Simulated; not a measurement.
Entries from a set of simulations; values are calculated unless marked as measured.

### KF (model cell, started as layered BN type): phonons and vibrational spectra

It takes space group P6_3/mmc (No. 194, hexagonal). Conventional cell: a = 4.549 Å, b = 4.549 Å, c = 5.373 Å, α = 90.00°, β = 90.00°, γ = 120.00°. Nearest to K lie 5 F at 2.63 to 2.69 Å. F has 5 K at 2.63 to 2.69 Å nearest. Farther neighbours and most contacts between anions are not listed.

```
K F
1.0
     4.54882    0.00000    0.00000
    -2.27441    3.93940    0.00000
     0.00000    0.00000    5.37312
K F
2 2
Direct
  0.33333 0.66667 0.25000
  0.66667 0.33333 0.75000
  0.66667 0.33333 0.25000
  0.33333 0.66667 0.75000
```

* method: DFT PBE, scalar-relativistic, plane waves, PAW
* program: unnamed code
* settings of one run: cutoff 420 eV, 6×6×4 k-mesh, 2×2×2 q-mesh, fixed occupations
* cost: 2 runs, 2.3 min in all on 4 threads of Arm Neoverse V1, shared host (the runs of this entry)
* notes: The structure was built from a prototype and need not be the compound’s stable phase. The program’s warnings: phonon interpolation lacks quadrupole term. The program warns that the interpolation holds no quadrupole term, so branches close to Γ can be off in this crystal. The starting cell was built on a prototype and not taken from a measurement, so the phase need not exist. With the macroscopic field of the longitudinal modes the top of the zone-centre spectrum lies at 298 cm⁻¹, against 195 cm⁻¹ without it. These are harmonic frequencies at zero temperature: anharmonic shifts, linewidths and thermal expansion are left out.
* space group (within 0.01 Å): P6_3/mmc
* volume per atom: 24.1 Å³
* gap on the k-mesh: 5.24 eV
* highest optical mode at the zone centre (no LO-TO term): 195 cm⁻¹
* top of the zone-centre spectrum with the field: 298 cm⁻¹
* lowest optical zone-centre mode: 91.3 cm⁻¹
* mean high-frequency dielectric constant: 1.78
* mean static dielectric constant: 4.56
* largest Born charge (third of the trace): 1.09 e
* lowest mode on the q mesh (acoustic modes at Γ apart): 32.0 cm⁻¹
* highest frequency on the path or at a solved wavevector: 298 cm⁻¹
* zero-point energy per atom: 28.5 meV
* heat capacity at 300 K: 23.7 J/(mol atoms K)
* vibrational entropy at 300 K: 35.5 J/(mol atoms K)
* Debye temperature (second moment): 304 K
* imaginary modes on the 2×2×2 q mesh: none

The structure is a minimum as far as tested: no mode is imaginary at the 4 irreducible wavevectors of the 2×2×2 mesh, and the softest away from the acoustic zeros lies at 32 cm⁻¹. Without the field, the optical modes at Γ span 91 to 195 cm⁻¹.

[Logs are printed without paths, hosts, clocks, repeated set-up lines and the standing remarks that a program may print on its own settings, such as how far it seeks lower states.]

[Hosts, paths, dates, database ids (printed as entryN), source tags and the programs' standing remarks are cut or masked in the printed files.]
